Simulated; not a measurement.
# 5-layer 1T-CdF2 (AA) in a perpendicular field

Aim: how the 5-layer 1T-CdF2 (AA) screens a field along its normal, and what the field does to its bands. A positive field points along +c.

Calculated with an electronic-structure code; plane-wave DFT, PBE-D3(BJ), built-in PAW.

Report form: the programs' logs are mostly left out.

## (1) Set-up

The cell holds 15 atoms: 10 F and 5 Cd. Cell: a = 2.723 Å, b = 2.723 Å, c = 75.969 Å, α = 90.0°, β = 90.0°, γ = 120.0°. Regions: layer 1: 1T-CdF2, 3 atoms (2 F and 1 Cd); layer 2: 1T-CdF2, 3 atoms (2 F and 1 Cd); layer 3: 1T-CdF2, 3 atoms (2 F and 1 Cd); layer 4: 1T-CdF2, 3 atoms (2 F and 1 Cd); layer 5: 1T-CdF2, 3 atoms (2 F and 1 Cd). Vacuum lies along c.

Coordinates:

```cif
data_structure
_symmetry_space_group_name_H-M 'P 1'
_symmetry_Int_Tables_number 1
_cell_length_a 2.7233
_cell_length_b 2.7233
_cell_length_c 75.9690
_cell_angle_alpha 90.000
_cell_angle_beta 90.000
_cell_angle_gamma 120.000
_cell_volume 487.93
loop_
_atom_site_label
_atom_site_type_symbol
_atom_site_fract_x
_atom_site_fract_y
_atom_site_fract_z
_atom_site_occupancy
F1 F 0.66667 0.33333 0.35212 1
Cd2 Cd 0.00000 0.00000 0.36748 1
F3 F 0.33333 0.66667 0.38284 1
F4 F 0.66667 0.33333 0.41838 1
Cd5 Cd 0.00000 0.00000 0.43374 1
F6 F 0.33333 0.66667 0.44910 1
F7 F 0.66667 0.33333 0.48464 1
Cd8 Cd 0.00000 0.00000 0.50000 1
F9 F 0.33333 0.66667 0.51536 1
F10 F 0.66667 0.33333 0.55090 1
Cd11 Cd 0.00000 0.00000 0.56626 1
F12 F 0.33333 0.66667 0.58162 1
F13 F 0.66667 0.33333 0.61716 1
Cd14 Cd 0.00000 0.00000 0.63252 1
F15 F 0.33333 0.66667 0.64788 1
```

## (2) Relaxation

The starting cell is a guess, so the in-plane lattice and the atoms are relaxed first, with the slab cut off from its images along the normal.

Contents of input.yaml:

```yaml
crystal:
  lattice:
    - [2.723288, 0.0, 0.0]
    - [-1.361644, 2.3584365898, 0.0]
    - [0.0, 0.0, 75.9690394767]
  atoms:
    - { symbol: F, position: [0.6666666667, 0.3333333333, 0.352117128] }
    - { symbol: Cd, position: [0.0, 0.0, 0.3674773847] }
    - { symbol: F, position: [0.3333333333, 0.6666666667, 0.3828376414] }
    - { symbol: F, position: [0.6666666667, 0.3333333333, 0.4183784357] }
    - { symbol: Cd, position: [0.0, 0.0, 0.4337386923] }
    - { symbol: F, position: [0.3333333333, 0.6666666667, 0.4490989491] }
    - { symbol: F, position: [0.6666666667, 0.3333333333, 0.4846397433] }
    - { symbol: Cd, position: [0.0, 0.0, 0.5] }
    - { symbol: F, position: [0.3333333333, 0.6666666667, 0.5153602567] }
    - { symbol: F, position: [0.6666666667, 0.3333333333, 0.5509010509] }
    - { symbol: Cd, position: [0.0, 0.0, 0.5662613077] }
    - { symbol: F, position: [0.3333333333, 0.6666666667, 0.5816215643] }
    - { symbol: F, position: [0.6666666667, 0.3333333333, 0.6171623586] }
    - { symbol: Cd, position: [0.0, 0.0, 0.6325226153] }
    - { symbol: F, position: [0.3333333333, 0.6666666667, 0.647882872] }
  periodic: [true, true, false]
kpoints:
  mp_grid: { grid: [12, 12, 1] }
hamiltonian:
  xc: pbe
  dispersion: d3bj
scf:
  occupations: { method: fermi_dirac, width: 0.05 }
  convergence: { dr2_threshold: 1.0e-09 }
relax:
  f_tol: 0.004
  max_steps: 90
  cell: {}
output:
  write_potential: true
  write_density: true
  volumetric_format: npy
```

On the command line:

```console
$ dft run input.yaml --threads 4 --pin off --max-ram 12288MiB --backend cpu --events-out ev --progress --plain --runs-dir out
```

It took 14 min on 4 threads of Arm Neoverse V1, shared host; peak memory 2.5 GiB; 56 min of CPU time.

The steps of the relaxation (22 of 32):

| step | energy less that of the first step (eV) | largest force component (eV/Å) | volume (Å³) |
| --- | --- | --- | --- |
| 1 | 0.0000 | 7.1367 | 487.93 |
| 2 | -12.8607 | 2.7958 | 536.57 |
| 4 | -19.0660 | 0.2032 | 641.73 |
| 5 | -19.1208 | 0.0333 | 656.34 |
| 7 | -19.1300 | 0.0358 | 654.49 |
| 8 | -19.1299 | 0.0183 | 654.81 |
| 10 | -19.1298 | 0.0053 | 655.10 |
| 11 | -19.1297 | 0.0009 | 655.23 |
| 13 | -22.4524 | 0.2635 | 711.90 |
| 14 | -22.9098 | 0.2131 | 772.06 |
| 16 | -22.9595 | 0.0229 | 779.79 |
| 17 | -22.9793 | 0.0183 | 780.34 |
| 19 | -23.0089 | 0.0119 | 781.79 |
| 20 | -23.0083 | 0.0149 | 783.17 |
| 22 | -23.0089 | 0.0010 | 783.06 |
| 23 | -23.0086 | 0.0003 | 783.21 |
| 25 | -23.6218 | 0.0625 | 806.82 |
| 26 | -23.6145 | 0.0339 | 823.72 |
| 28 | -23.6234 | 0.0023 | 821.22 |
| 29 | -23.6234 | 0.0009 | 821.25 |
| 31 | -23.6742 | 0.0008 | 823.25 |
| 32* | -23.6762 | 0.0009 | 823.25 |

Relaxation steps marked * repeat the geometry before them on a plane-wave basis chosen anew for their cell, so energy and pressure can jump there. Other such steps can lie between the rows shown.

Forces are held to the 12 operations that the run works with; a distortion that breaks them can't arise in this run.

| cell as run | before | after | change |
| --- | --- | --- | --- |
| a (Å) | 2.723 | 3.537 | +29.9 % |
| b (Å) | 2.723 | 3.537 | +29.9 % |

The atoms that moved most (Å, along periodic axes as changes of fractional coordinates times the final cell, across vacuum about the mean position):

| atom | dx | dy | dz | length |
| --- | --- | --- | --- | --- |
| F1 | 0.000 | 0.000 | 1.757 | 1.757 |
| F15 | 0.000 | 0.000 | -1.757 | 1.757 |
| Cd14 | 0.000 | 0.000 | -1.592 | 1.592 |
| Cd2 | 0.000 | 0.000 | 1.592 | 1.592 |
| F3 | 0.000 | 0.000 | 1.419 | 1.419 |
| F13 | 0.000 | 0.000 | -1.419 | 1.419 |
| F12 | 0.000 | 0.000 | -0.977 | 0.977 |
| F4 | 0.000 | 0.000 | 0.977 | 0.977 |

Numbers from this step:

```
gap on the k-mesh : 3.226 eV
```

The lattice constant a goes from 2.723 to 3.537 Å.

## (3) Atoms held, field 0, start network

A sawtooth potential applies the field, turning back in the middle of the vacuum. With the dipole correction the typed value is the field outside the slab. The induced dipole is small, so the SCF threshold is tight.

The cell differs from the one that the last finished run ended in (c 75.969 → 36.956 Å).

Contents of input.yaml:

```yaml
crystal:
  lattice:
    - [3.5373746231, 0.0, 0.0]
    - [-1.7686873116, 3.0634562863, 0.0]
    - [0.0, 0.0, 36.9556699576]
  atoms:
    - { symbol: F, position: [0.6666666667, 0.3333333333, 0.2435350248] }
    - { symbol: Cd, position: [0.0, 0.0, 0.2706670933] }
    - { symbol: F, position: [0.3333333333, 0.6666666667, 0.2975602816] }
    - { symbol: F, position: [0.6666666667, 0.3333333333, 0.3586371998] }
    - { symbol: Cd, position: [0.0, 0.0, 0.3855396239] }
    - { symbol: F, position: [0.3333333333, 0.6666666667, 0.4124278218] }
    - { symbol: F, position: [0.6666666667, 0.3333333333, 0.4731127068] }
    - { symbol: Cd, position: [0.0, 0.0, 0.5] }
    - { symbol: F, position: [0.3333333333, 0.6666666667, 0.5268872932] }
    - { symbol: F, position: [0.6666666667, 0.3333333333, 0.5875721782] }
    - { symbol: Cd, position: [0.0, 0.0, 0.6144603761] }
    - { symbol: F, position: [0.3333333333, 0.6666666667, 0.6413628002] }
    - { symbol: F, position: [0.6666666667, 0.3333333333, 0.7024397184] }
    - { symbol: Cd, position: [0.0, 0.0, 0.7293329067] }
    - { symbol: F, position: [0.3333333333, 0.6666666667, 0.7564649752] }
kpoints:
  mp_grid: { grid: [18, 18, 1] }
  band_path:
    path: [[0, 0, 0], [0.5, 0, 0], [0.33333333, 0.33333333, 0], [0, 0, 0]]
    npoints: 16
hamiltonian:
  xc: pbe
  dispersion: d3bj
scf:
  occupations: { method: fermi_dirac, width: 0.02585 }
  convergence: { dr2_threshold: 1.0e-10 }
efield:
  axis: 3
  dipole_correction: true
  ramp_position: 0.97
  ramp_width: 0.06
  amplitude: 0
output:
  dos: { projected: true, e_range: [-6, 5] }
  bader: true
  write_potential: true
  write_density: true
  volumetric_format: npy
  elf: true
```

The job ended after 2.4 min (4 threads; peak memory 2.2 GiB).

Numbers from this step:

* gap on the k-mesh: 3.227 eV
* dipole along the normal: 1.45e-7 e·Å
* gap along the path: 3.227 eV
* smallest direct gap along the path: 3.240 eV
* ionisation energy, upper face: 8.764 eV
* electron affinity, upper face: 5.538 eV
* gap, the smaller of path and mesh: 3.227 eV

Running mean over a fixed 2.5 Å (it still follows the layers) of the planar mean; the ramp of the sawtooth is left out. Electron's electrostatic potential energy less the Fermi level against z:

| z (Å) | electron's electrostatic potential energy less the Fermi level (eV) |
| --- | --- |
| 4 | 7.10 |
| 5 | 7.10 |
| 6 | 7.10 |
| 7 | 6.99 |
| 8 | 4.38 |
| 9 | -0.218 |
| 10 | -3.56 |
| 11 | -0.289 |
| 12 | 2.69 |
| 13 | 0.801 |
| 14 | -3.29 |
| 15 | -1.36 |
| 16 | 2.33 |
| 17 | 1.69 |
| 18 | -2.54 |
| 19 | -2.35 |
| 20 | 1.81 |
| 21 | 2.25 |
| 22 | -1.55 |
| 23 | -3.17 |
| 24 | 0.987 |
| 25 | 2.66 |
| 26 | -0.480 |
| 27 | -3.55 |
| 28 | -0.0151 |
| 29 | 4.58 |
| 30 | 7.01 |
| 31 | 7.10 |
| 32 | 7.10 |
| 33 | 7.10 |

The density of states has structure finer than the step of the table below, so its rows give means over 0.2 eV, whole bins alone (the curve runs from -6 to 3.54 eV). Peaks (eV: height): -4.37: 22.4, -3.60: 33.7, -3.02: 29.0, -2.11: 36.5, -2.00: 42.6, -1.81: 59.2, -1.75: 57.6.

The density of states by energy, zero at the Fermi level of the run, which the smearing sets inside the gap; means over each step:

| energy (eV) | density of states (states/eV a cell) |
| --- | --- |
| -5.2 | 0 |
| -5.0 | 0.0228 |
| -4.8 | 2.22 |
| -4.6 | 6.22 |
| -4.4 | 15.8 |
| -4.2 | 13.5 |
| -4.0 | 10.7 |
| -3.8 | 14.7 |
| -3.6 | 27.7 |
| -3.4 | 24.5 |
| -3.2 | 17.4 |
| -3.0 | 23.9 |
| -2.8 | 17.9 |
| -2.6 | 16.0 |
| -2.4 | 9.39 |
| -2.2 | 20.0 |
| -2.0 | 29.1 |
| -1.8 | 45.1 |
| -1.6 | 1.23 |
| -1.4 | 0 |
| -1.2 | 0 |
| -1.0 | 0 |
| -0.8 | 0 |
| -0.6 | 0 |
| -0.4 | 0 |
| -0.2 | 0 |
| 0.0 | 0 |
| 0.2 | 0 |
| 0.4 | 0 |
| 0.6 | 0 |
| 0.8 | 0 |
| 1.0 | 0 |
| 1.2 | 0 |
| 1.4 | 0 |
| 1.6 | 0.127 |
| 1.8 | 0.266 |
| 2.0 | 0.467 |
| 2.2 | 0.560 |
| 2.4 | 0.803 |
| 2.6 | 0.844 |
| 2.8 | 1.16 |
| 3.0 | 1.26 |
| 3.2 | 1.56 |
| 3.4 | 1.77 |

Projected DOS per atom over height of the atomic layer and energy from the Fermi level. Layers: F Cd F F Cd F F Cd F F Cd F F Cd F from below.

Values in states/eV, 22 rows by 15 columns, each cell a mean:
```
0.04 0.25 0.05 0.04 0.24 0.04 0.04 0.24 0.04 0.04 0.24 0.04 0.05 0.25 0.04
0.03 0.20 0.04 0.03 0.16 0.03 0.03 0.15 0.03 0.03 0.16 0.03 0.04 0.20 0.03
0.02 0.13 0.02 0.02 0.10 0.02 0.02 0.13 0.02 0.02 0.10 0.02 0.02 0.13 0.02
0.01 0.06 0.01 0.01 0.08 0.01 0.01 0.06 0.01 0.01 0.08 0.01 0.01 0.06 0.01
0.00 0.01 0.00 0.00 0.02 0.00 0.00 0.03 0.00 0.00 0.02 0.00 0.00 0.01 0.00
0.00 0.00 0.00 0.00 0.00 0.00 0.00 0.00 0.00 0.00 0.00 0.00 0.00 0.00 0.00
0.00 0.00 0.00 0.00 0.00 0.00 0.00 0.00 0.00 0.00 0.00 0.00 0.00 0.00 0.00
0.00 0.00 0.00 0.00 0.00 0.00 0.00 0.00 0.00 0.00 0.00 0.00 0.00 0.00 0.00
0.00 0.00 0.00 0.00 0.00 0.00 0.00 0.00 0.00 0.00 0.00 0.00 0.00 0.00 0.00
0.00 0.00 0.00 0.00 0.00 0.00 0.00 0.00 0.00 0.00 0.00 0.00 0.00 0.00 0.00
0.00 0.00 0.00 0.00 0.00 0.00 0.00 0.00 0.00 0.00 0.00 0.00 0.00 0.00 0.00
0.01 0.00 0.01 0.01 0.01 0.01 0.02 0.01 0.02 0.01 0.01 0.01 0.01 0.00 0.01
3.16 1.08 3.25 2.98 1.00 2.97 2.96 1.00 2.96 2.97 1.00 2.98 3.25 1.08 3.16
1.48 0.22 1.08 1.39 0.28 1.39 1.41 0.29 1.41 1.39 0.28 1.39 1.08 0.22 1.48
1.95 0.12 1.73 1.74 0.13 1.72 1.68 0.13 1.68 1.72 0.13 1.74 1.73 0.12 1.95
1.72 0.24 1.91 1.91 0.24 1.93 1.96 0.24 1.96 1.93 0.24 1.91 1.91 0.24 1.72
2.09 0.44 2.22 2.16 0.45 2.17 2.16 0.45 2.16 2.17 0.45 2.16 2.22 0.44 2.09
1.01 0.54 0.93 0.92 0.48 0.91 0.92 0.48 0.92 0.91 0.48 0.92 0.93 0.54 1.01
0.65 0.56 0.85 0.83 0.62 0.85 0.85 0.63 0.85 0.85 0.62 0.83 0.85 0.56 0.65
0.04 0.03 0.06 0.10 0.06 0.10 0.10 0.06 0.10 0.10 0.06 0.10 0.06 0.03 0.04
0.00 0.00 0.00 0.00 0.00 0.00 0.00 0.00 0.00 0.00 0.00 0.00 0.00 0.00 0.00
0.00 0.00 0.00 0.00 0.00 0.00 0.00 0.00 0.00 0.00 0.00 0.00 0.00 0.00 0.00
```
Columns: height of the atomic layer (Å) from 9 to 28.0 (not evenly spaced); rows upwards: energy from the Fermi level (eV) from -5.96 to 3.49.

The electronic bands at the labelled points (eV, zero at the Fermi level of the run, which the smearing sets inside the gap):

| point | band 82 | band 83 | band 84 | band 85 | band 86 | band 87 | band 88 | band 89 |
| --- | --- | --- | --- | --- | --- | --- | --- | --- |
| Γ | -1.70 | -1.70 | -1.68 | -1.68 | 1.56 | 1.84 | 2.24 | 2.71 |
| halfway | -1.84 | -1.79 | -1.75 | -1.72 | 3.27 | 3.43 | 3.67 | 3.98 |
| M | -1.80 | -1.75 | -1.70 | -1.66 | 5.50 | 5.56 | 5.66 | 5.78 |
| halfway | -1.88 | -1.83 | -1.79 | -1.77 | 5.66 | 5.73 | 5.84 | 5.97 |
| K | -1.87 | -1.87 | -1.80 | -1.80 | 5.87 | 5.95 | 6.08 | 6.23 |
| halfway | -1.85 | -1.79 | -1.76 | -1.75 | 3.71 | 3.85 | 4.07 | 4.34 |
| Γ | -1.70 | -1.70 | -1.68 | -1.68 | 1.56 | 1.84 | 2.24 | 2.71 |

Valence density in the ca plane at fractional y = 0.000, with atoms of Cd within 0.2 Å of it. It is the smooth field of the valence electrons, not physical close to the nuclei.

Ten steps, logarithmic in the rise over the least value, from '0' (0 e/Å³) to '9' (23 e/Å³), each cell a mean:
```
00000000000000000000137997300000148985200000
00000000000000000000014654100000025653100000
00000000000000000000011221100000011211000000
00000000000000000000111001110000111001100000
00000000000000000000111001110000111001100001
00000000000000000000011111100000011111100000
00000000000000000000012332100000013332100000
00000000000000000000025775200000136874100000
00000000000000000000137997300000158996200000
```
Columns run along c (16.0 Å, from fractional 0.04 to 0.47 of the cell), rows up along a (3.5 Å). Atoms in or near the plane, at fractional coordinates: Cd at (0.27, 0.00), Cd at (0.39, 0.00).

ELF in the ca plane at fractional y = 0.000, with atoms of Cd within 0.2 Å of it. It is the smooth field of the valence electrons, not physical close to the nuclei.

Ten even steps from '0' (0.00) to '9' (0.86), each cell a mean:
```
00000000000000000000136885310000146875200000
00000000000000000000013543100000024542100000
00000000000000000001111111110001111111110001
00000000000000000013431001331002421002330013
00000000000000000023442002441003431013431014
00000000000000000012221001221001210001220002
00000000000000000000002332000000012321000000
00000000000000000000025664200000135664100000
00000000000000000000136996310000147985200001
```
Columns run along c (16.0 Å, from fractional 0.04 to 0.47 of the cell), rows up along a (3.5 Å). Atoms in or near the plane, at fractional coordinates: Cd at (0.27, 0.00), Cd at (0.39, 0.00).

Electrostatic potential energy in the ca plane at fractional y = 0.000, with atoms of Cd within 0.2 Å of it. With pseudopotentials it is smooth inside the atoms' cores, unlike the true potential.

Ten even steps from '0' (-24 eV) to '9' (7 eV), each cell a mean:
```
99999999999999999999740000479998720001589998
99999999999999999999862113689999852114789998
99999999999999999999987667899999986667899999
99999999999999999999998888999999988888999999
99999999999999999999999889999999999899999999
99999999999999999999988778899999988788999999
99999999999999999999875335789999874336899999
99999999999999999999851001589998730002689998
99999999999999999998730000378998610000589998
```
Columns run along c (16.0 Å, from fractional 0.04 to 0.47 of the cell; values clipped at the 3rd and 97th percentile), rows up along a (3.5 Å). Atoms in or near the plane, at fractional coordinates: Cd at (0.27, 0.00), Cd at (0.39, 0.00).

The gap is 3.23 eV, with the valence edge 8.76 eV and the conduction edge 5.54 eV under the upper vacuum level.

## (4) Single point, field 0.05 V/Å

input.yaml: that of step 3 with these lines changed.

```diff
@@ -37,6 +37,4 @@
   ramp_width: 0.06
-  amplitude: 0
+  amplitude: 0.05
 output:
-  dos: { projected: true, e_range: [-6, 5] }
-  bader: true
   write_potential: true
@@ -44,2 +42 @@
   volumetric_format: npy
-  elf: true
```

The job ended after 2.1 min (4 threads; peak memory 2 GiB).

The dipole is 0.0352 e·Å, and the gap 3.049 eV.

## (5) Atoms held, field -0.05 V/Å

input.yaml: that of step 4 with these lines changed.

```diff
@@ -37,3 +37,3 @@
   ramp_width: 0.06
-  amplitude: 0.05
+  amplitude: -0.05
 output:
```

Elapsed: 2.1 min, on 4 threads; peak memory 2 GiB; 8.4 min of CPU time.

The dipole is -0.0352 e·Å, and the gap 3.049 eV.

## (6) Atoms held, field 0.1 V/Å

input.yaml: that of step 5 with these lines changed.

```diff
@@ -35,5 +35,5 @@
   dipole_correction: true
-  ramp_position: 0.97
-  ramp_width: 0.06
-  amplitude: -0.05
+  ramp_position: 0.9532
+  ramp_width: 0.0936
+  amplitude: 0.1
 output:
```

Wall time 2.1 min (4 threads); peak memory 2 GiB; 8.4 min of CPU time.

The dipole is 0.0704 e·Å, and the gap 2.771 eV.

## (7) Single point, field 0.2 V/Å

input.yaml: that of step 6 with these lines changed.

```diff
@@ -37,3 +37,3 @@
   ramp_width: 0.0936
-  amplitude: 0.1
+  amplitude: 0.2
 output:
```

The job ended after 2.1 min (4 threads; peak memory 2 GiB; 8.4 min of CPU time).

The dipole is 0.141 e·Å, and the gap 2.131 eV.

## (8) Atoms held, field 0.3 V/Å

input.yaml: that of step 7 with these lines changed.

```diff
@@ -35,6 +35,8 @@
   dipole_correction: true
-  ramp_position: 0.9532
-  ramp_width: 0.0936
-  amplitude: 0.2
+  ramp_position: 0.9512
+  ramp_width: 0.0975
+  amplitude: 0.3
 output:
+  dos: { projected: true, e_range: [-6, 5] }
+  bader: true
   write_potential: true
@@ -42 +44,2 @@
   volumetric_format: npy
+  elf: true
```

It took 2.6 min on 4 threads; peak memory 2.2 GiB.

The dipole is 0.211 e·Å, and the gap 1.441 eV.

## (9) Response, atoms held

This step: plane-wave DFT, PBE-D3(BJ), built-in PAW; response to a field along the normal, atoms held.

The dipoles give the slope, and the difference of two potentials shows where the field is screened.

This step gave:

| Item | Value |
| --- | --- |
| equivalent conductor thickness p/(ε₀AE) | 11.76 Å |
| distance between the outer atoms | 18.96 Å |

Dipole of the cell against applied field:

| applied field (V/Å) | dipole of the cell (e·Å) |
| --- | --- |
| -0.050 | -0.0352 |
| 0.000 | 0 |
| 0.050 | 0.0352 |
| 0.100 | 0.0704 |
| 0.200 | 0.141 |
| 0.300 | 0.211 |

Local field over the applied field, running mean. From the potentials at -0.05 and 0.05 V/Å; running mean over 2.5 Å. The local field over applied field by z:

z (Å), local field over applied field and a bar from the least value:
```
        5      1.000 ##############################
        6      0.996 ##############################
        7      0.949 ############################
        8      0.753 ###################
        9      0.470 #######
       10      0.320 
       11      0.440 #####
       12      0.566 ###########
       13      0.485 #######
       14      0.327 
       15      0.392 ###
       16      0.547 ##########
       17      0.518 #########
       18      0.348 #
       19      0.354 #
       20      0.523 #########
       21      0.543 ##########
       22      0.384 ###
       23      0.330 
       24      0.492 ########
       25      0.564 ###########
       26      0.432 #####
       27      0.321 
       28      0.482 #######
       29      0.765 ####################
       30      0.954 ############################
       31      0.996 ##############################
       32      1.000 ##############################
```

The induced electron density oscillates, so the rows of the table below give means over windows of 1 Å about each position, cut where the curve ends. Its first 14 maxima inside the range that stand out by 2 % of the span (Å: e/Å³ per V/Å): 8.4: 0.00300, 9.2: 0.00250, 11.1: -0.00119, 12.7: 0.00241, 13.5: 0.00239, 15.4: -0.00110, 17.0: 0.00234, 17.7: 0.00223, 19.7: -0.00116, 21.1: 0.00237, 21.9: 0.00238, 23.8: -0.00116, 25.4: 0.00240, 26.2: 0.00237. Its first 14 minima: 8.9: 0.00128, 10.8: -0.00237, 11.5: -0.00240, 13.2: 0.00116, 15.1: -0.00238, 15.8: -0.00237, 17.3: 0.00116, 19.2: -0.00223, 20.0: -0.00234, 21.6: 0.00110, 23.5: -0.00239, 24.2: -0.00241, 25.9: 0.00119, 27.8: -0.00250.

Electrons, planar mean, per unit field. The induced electron density by z; means over each step:

| z (Å) | induced electron density (e/Å³ per V/Å) |
| --- | --- |
| 5 | 1.2e-6 |
| 6 | 2.0e-5 |
| 7 | 2.8e-4 |
| 8 | 0.00194 |
| 9 | 0.00188 |
| 10 | -2.2e-6 |
| 11 | -0.00172 |
| 12 | -5.4e-4 |
| 13 | 0.00188 |
| 14 | 4.5e-4 |
| 15 | -0.00130 |
| 16 | -0.00132 |
| 17 | 0.00170 |
| 18 | 9.1e-4 |
| 19 | -9.9e-4 |
| 20 | -0.00165 |
| 21 | 0.00140 |
| 22 | 0.00124 |
| 23 | -5.4e-4 |
| 24 | -0.00187 |
| 25 | 7.2e-4 |
| 26 | 0.00164 |
| 27 | -4.7e-5 |
| 28 | -0.00198 |
| 29 | -0.00184 |
| 30 | -2.5e-4 |
| 31 | -1.8e-5 |
| 32 | -1.0e-6 |

The smaller of the gaps on the path and on the k-mesh, counted as 0 under 0.03 eV; in a wide-gap layer a fall can come from a state in the tilted vacuum. Table of gap by applied field:

| applied field (V/Å) | gap (eV) |
| --- | --- |
| -0.050 | 3.05 |
| 0.000 | 3.23 |
| 0.050 | 3.05 |
| 0.100 | 2.77 |
| 0.200 | 2.13 |
| 0.300 | 1.44 |

By hand: between -0.05 and 0.05 V/Å the dipole changes by 0.07041 e·Å, a slope of 0.7041 e·Å²/V. A perfect conductor of thickness t has p = ε₀AEt, so t = 180.95 × 0.7041 / 10.837 = 11.76 Å (e/ε₀ = 180.95 V·Å, A in Å²).

The induced dipole is that of a conductor 11.76 Å thick.

[end of part 1 of 2]

[Logs are printed without paths, hosts, clocks, repeated set-up lines and the standing remarks that a program may print on its own settings, such as how far it seeks lower states.]

[Hosts, paths, dates, database ids (printed as entryN), source tags and the programs' standing remarks are cut or masked in the printed files.]

[Maps of the electrostatic potential energy from the program leave out the sawtooth potential of an applied field or a dipole correction, so their vacuum need not be flat; planar profiles and work functions include it.]

[The density of states shown here was stored with 400 of the rows of the run's finer table, so its peaks can read low, often by over a quarter, or be missed, and its means over a window can be off by a tenth or more.]
